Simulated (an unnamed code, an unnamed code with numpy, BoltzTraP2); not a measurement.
# Carriers in KRbF2 (invented, CuAu-ordered zincblende type), part 3 of 3

Aim: where do the bands of KRbF2 (invented, CuAu-ordered zincblende type) have their extrema, how heavy are electrons and holes, and what Seebeck coefficient follows?

unnamed code; DFT PBE, scalar-relativistic, plane waves, PAW.

So far, gap on the ground-state mesh (eV): step 2 (a first look on a coarse mesh) 4.77; step 3 (relaxation) 4.75; step 4 (tight relaxation) 4.75; step 5 (band mesh and path) 4.75; step 6 (curvature at the band edges) 4.75.

## 8. BoltzTraP2

A public code on the same bands checks the own sums.

This step: DFT PBE, scalar-relativistic, plane waves, PAW; rigid bands, constant relaxation time (BoltzTraP2 26.3.1).

On the command line:

```bash
$ btp2 -vv -n 2 interpolate -m 8 -e -0.16 -E 0.16 boltztrap.boltztrap
$ btp2 -vv -n 2 integrate interpolation.bt2 300:1000:300
```

Numbers of over 12 decimals in the logs are rounded to 6 here.

What it wrote:

```text
[... loader messages cut ...]
INFO    │ successfully loaded a VASP calculation
INFO    │ Fermi energy: 0.077787
INFO    │ Number of independent second-order linear response tensors: 2
INFO    │ Nvalence (before BANDANA) = 32.0
INFO    │ BANDANA output
INFO    │ 10 -0.029249 -0.022243 True
INFO    │ 11 -0.028211 -0.020374 True
INFO    │ 12 -0.021419 -0.016234 True
INFO    │ 13 -0.021248 -0.012937 True
INFO    │ 14 -0.017642 -0.012866 True
INFO    │ 15 -0.016657 -0.00949078 True
INFO    │ 16 0.165065 0.270571 True
INFO    │ 17 0.224815 0.277711 True
INFO    │ Nvalence (after BANDANA chops off low and high lying bands) = 12.0
INFO    │ there are 216 irreducible k points in the input
INFO    │ 1728 irreducible k points have been requested
INFO    │ 16 unique rotations
INFO    │ 27648 total k points in the sphere
INFO    │ 2038 irreducible k points have been generated
INFO    │ the interpolation took 0.237 s
INFO    │ about to save the results to <dir>
INFO    │ saving the results took 0.0787 s
INFO    │ successfully loaded a BT2 calculation
INFO    │ Fermi energy: 0.077787
INFO    │ sucessfully loaded interpolation.bt2
INFO    │ rebuilding the bands took 0.372 s
INFO    │ computing the DOS took 0.225 s
INFO    │ smoothing the DOS took 0.000597 s
INFO    │ Temperatures: [300. 600. 900.]
INFO    │ Fermi level from DFT: 0.077787
INFO    │ Refined Fermi level: 0.077781
INFO    │ Intrinsic chemical potential for each T: [0.07778073 0.07778073 0.07778073]
INFO    │ Chemical potentials: [-2.89791121e-03 -2.42333099e-03 -1.94875077e-03 -1.47417056e-03
INFO    │  ...
INFO    │ computing the FD moments took 0.137 s
INFO    │ trace output file: interpolation.trace
INFO    │ conductivity/seebeck output file: interpolation.condtens
INFO    │ Hall coefficient output file: interpolation.halltens
INFO    │ JSON output file: interpolation.btj
```

Run time: 4 s. Hardware: 2 threads of Arm Neoverse V2, shared host; peak memory 0.53 GiB; 4.5 s of CPU time.

Resolved: 1.6 or more steps of the interpolation mesh to the thermal or Fermi wavevector, and some 400 points in the thermal shell; interpolated between the rows of .condtens and .halltens to the stated doping; y agrees with x. Transport, by row:

| T (K) | doping (cm^-3, + holes) | mu - E_VBM (eV) | S x (uV/K) | S z (uV/K) | sigma/tau x (1/(Ω m s)) | sigma/tau z (1/(Ω m s)) | kappa_e/tau x (W/(m K s)) | kappa_e/tau z (W/(m K s)) | R_H xyz, B along z (cm³/C) | resolved by the mesh |
| --- | --- | --- | --- | --- | --- | --- | --- | --- | --- | --- |
| 300 | -1.00e21 | 5.312 | -19.4 | -17.9 | 4.10e19 | 3.90e19 | 2.93e14 | 2.90e14 | -0.0062 | yes |
| 300 | -3.00e20 | 5.009 | -42.6 | -44 | 1.31e19 | 1.26e19 | 9.39e13 | 9.35e13 | -0.0211 | yes |
| 300 | -1.00e20 | 4.874 | -84.6 | -84.4 | 4.55e18 | 4.41e18 | 3.00e13 | 2.92e13 | -0.0621 | no |
| 300 | -3.00e19 | 4.796 | -151.7 | -152.6 | 1.37e18 | 1.33e18 | 8.55e12 | 8.14e12 | -0.209 | no |
| 300 | -1.00e19 | 4.753 | -233.9 | -236.8 | 4.64e17 | 4.45e17 | 2.69e12 | 2.55e12 | -0.622 | yes |
| 300 | -1.00e18 | 4.687 | -426.3 | -430.6 | 4.65e16 | 4.41e16 | 2.62e11 | 2.45e11 | -6.23 | yes |
| 600 | -1.00e21 | 5.308 | -37.2 | -36 | 4.06e19 | 3.91e19 | 5.78e14 | 5.57e14 | -0.00624 | yes |
| 600 | -3.00e20 | 5.002 | -79.7 | -80.1 | 1.31e19 | 1.28e19 | 1.75e14 | 1.70e14 | -0.0209 | yes |
| 600 | -1.00e20 | 4.856 | -143.6 | -144 | 4.49e18 | 4.36e18 | 5.43e13 | 5.30e13 | -0.0623 | yes |
| 600 | -3.00e19 | 4.759 | -233 | -233.6 | 1.36e18 | 1.32e18 | 1.57e13 | 1.52e13 | -0.208 | yes |
| 600 | -1.00e19 | 4.692 | -322.8 | -323.7 | 4.54e17 | 4.40e17 | 5.14e12 | 4.96e12 | -0.624 | yes |
| 600 | -1.00e18 | 4.568 | -518.9 | -520.1 | 4.55e16 | 4.40e16 | 5.09e11 | 4.91e11 | -6.24 | yes |
| 600 | 1.00e18 | 0.4244 | 912.9 | 861.2 | 1.40e15 | 1.59e15 | 7.28e9 | 7.61e9 | 4.63 | yes |
| 600 | 1.00e19 | 0.3054 | 714.5 | 662.8 | 1.40e16 | 1.58e16 | 7.27e10 | 7.60e10 | 0.463 | yes |
| 600 | 3.00e19 | 0.2485 | 619.9 | 568.2 | 4.18e16 | 4.75e16 | 2.18e11 | 2.28e11 | 0.154 | yes |
| 600 | 1.00e20 | 0.1861 | 516.3 | 464.7 | 1.39e17 | 1.57e17 | 7.23e11 | 7.57e11 | 0.0463 | yes |
| 900 | -1.00e21 | 5.301 | -55.9 | -54.4 | 4.03e19 | 3.88e19 | 8.37e14 | 8.01e14 | -0.00625 | yes |
| 900 | -3.00e20 | 4.987 | -112.7 | -112.5 | 1.30e19 | 1.27e19 | 2.45e14 | 2.36e14 | -0.0208 | yes |
| 900 | -1.00e20 | 4.827 | -187.4 | -187.7 | 4.43e18 | 4.31e18 | 7.75e13 | 7.50e13 | -0.0624 | yes |
| 900 | -3.00e19 | 4.705 | -283 | -283.4 | 1.34e18 | 1.30e18 | 2.26e13 | 2.19e13 | -0.208 | yes |
| 900 | -1.00e19 | 4.611 | -375.1 | -375.6 | 4.48e17 | 4.35e17 | 7.46e12 | 7.22e12 | -0.624 | yes |
| 900 | -1.00e18 | 4.429 | -572.3 | -572.9 | 4.48e16 | 4.35e16 | 7.42e11 | 7.17e11 | -6.24 | yes |
| 900 | 1.00e18 | 0.7015 | 942.4 | 912.1 | 9.59e14 | 8.96e14 | 4.66e9 | 6.16e9 | 5.25 | yes |
| 900 | 1.00e19 | 0.5229 | 744 | 713.7 | 9.58e15 | 8.96e15 | 4.66e10 | 6.16e10 | 0.525 | yes |
| 900 | 3.00e19 | 0.4377 | 649.3 | 619 | 2.87e16 | 2.68e16 | 1.40e11 | 1.85e11 | 0.175 | yes |
| 900 | 1.00e20 | 0.3442 | 545.5 | 515.4 | 9.57e16 | 8.92e16 | 4.65e11 | 6.15e11 | 0.0524 | yes |
| 900 | 3.00e20 | 0.2585 | 450.9 | 420.9 | 2.86e17 | 2.65e17 | 1.39e12 | 1.84e12 | 0.0175 | yes |

Where its mesh resolves the carriers it lies within 2 µV/K of the own sums, in the mean over directions.

## 9. Transport again, with the gap or the interpolation changed

Another number of star functions tests whether the interpolation has settled.

This step: DFT PBE, scalar-relativistic, plane waves, PAW (unnamed code with numpy post-processing).

This step gave:

```yaml
electron_density_of_states_mass_at_300_k: 0.603 m_e, all valleys; rough where light
```

Mean of the diagonal. Seebeck coefficient against n-type doping:

| n-type doping (cm^-3) | 300 K (μV/K) | 600 K (μV/K) | 900 K (μV/K) |
| --- | --- | --- | --- |
| 1.0e17 | -626 | -718 | -771 |
| 1.0e18 | -428 | -519 | -573 |
| 3.0e18 | -335 | -425 | -478 |
| 1.0e19 | -236 | -323 | -375 |
| 3.0e19 | - | -233 | -283 |
| 1.0e20 | -82 | -144 | -188 |
| 3.0e20 | -42 | -79.9 | -113 |
| 1.0e21 | -18.6 | -37.1 | -55.5 |

Mean of the diagonal. The Seebeck coefficient by p-type doping:

| p-type doping (cm^-3) | 300 K (μV/K) | 600 K (μV/K) | 900 K (μV/K) |
| --- | --- | --- | --- |
| 1.0e17 | 996 | 1094 | 1131 |
| 1.0e18 | 798 | 896 | 932 |
| 3.0e18 | 703 | 801 | 838 |
| 1.0e19 | 600 | 698 | 734 |
| 3.0e19 | 505 | 603 | 639 |
| 1.0e20 | 403 | 499 | 536 |
| 3.0e20 | 313 | 405 | 441 |
| 1.0e21 | 223 | 303 | 337 |

Settings: bands on 14×14×10 points, 315 star functions (1 a point), sums on 48×48×33; no shift of the gap.

For p-type 1e18 cm⁻³ at 900 K the Seebeck coefficient goes from 932 to 932 µV/K.

## 10. Results

* gap: 4.750 eV, indirect
* valence-band maximum: M
* conduction-band minimum: Γ
* electron masses (mₑ): 0.598, 0.598, 0.611
* hole masses (mₑ): 4.08, 6.5, 6.5
* Seebeck coefficient at 300 K, n-type 1e19 cm⁻³ (x, y, z): -237, -237, -235 µV/K
* Seebeck coefficient at 300 K, p-type 1e19 cm⁻³ (x, y, z): 616, 616, 566 µV/K

What this shows: KRbF2 (invented, CuAu-ordered zincblende type) has an indirect gap of 4.75 eV at this level, from M to Γ, with conductivity masses of 0.60 mₑ (from the curvature) for electrons and 5.4 mₑ for holes. The conduction valley is nearly isotropic. At 1e20 cm⁻³ and 300 K the power factor over τ is larger for holes, by a factor of 1.4; equal relaxation times are assumed, which favours heavy bands. BoltzTraP2 and the finer own interpolation differ by 0 µV/K in the median over 25 shared points, 1 at most. Between 1e17 and 1e18 cm⁻³ the Seebeck coefficient of holes falls by 198 µV/K, the (k/e) ln 10 = 198 µV/K a decade of a non-degenerate gas. Holes this heavy tend to trap themselves as small polarons, for which band transport fails. Holes in wide-gap halides tend to trap themselves and hop, and such crystals are hard to dope, so the p-type rows are formal. Semilocal functionals usually give gaps that are too small, and light masses that are too light along with them. Spin–orbit coupling is left out, which can shift and split bands of the heavier elements. The structure was built on a prototype and is not known to exist; its stability against other structures was not tested. Heavy hole masses rest on level differences of a few meV, which the changing plane-wave count disturbs at this cutoff; they can be off by a quarter.

[Launcher and loader lines and one remark on files are left out of these logs.]

[Logs are printed without paths, hosts, clocks, repeated set-up lines and the standing remarks that a program may print on its own settings, such as how far it seeks lower states.]

[Hosts, paths, dates, database ids (printed as entryN), source tags and the programs' standing remarks are cut or masked in the printed files.]
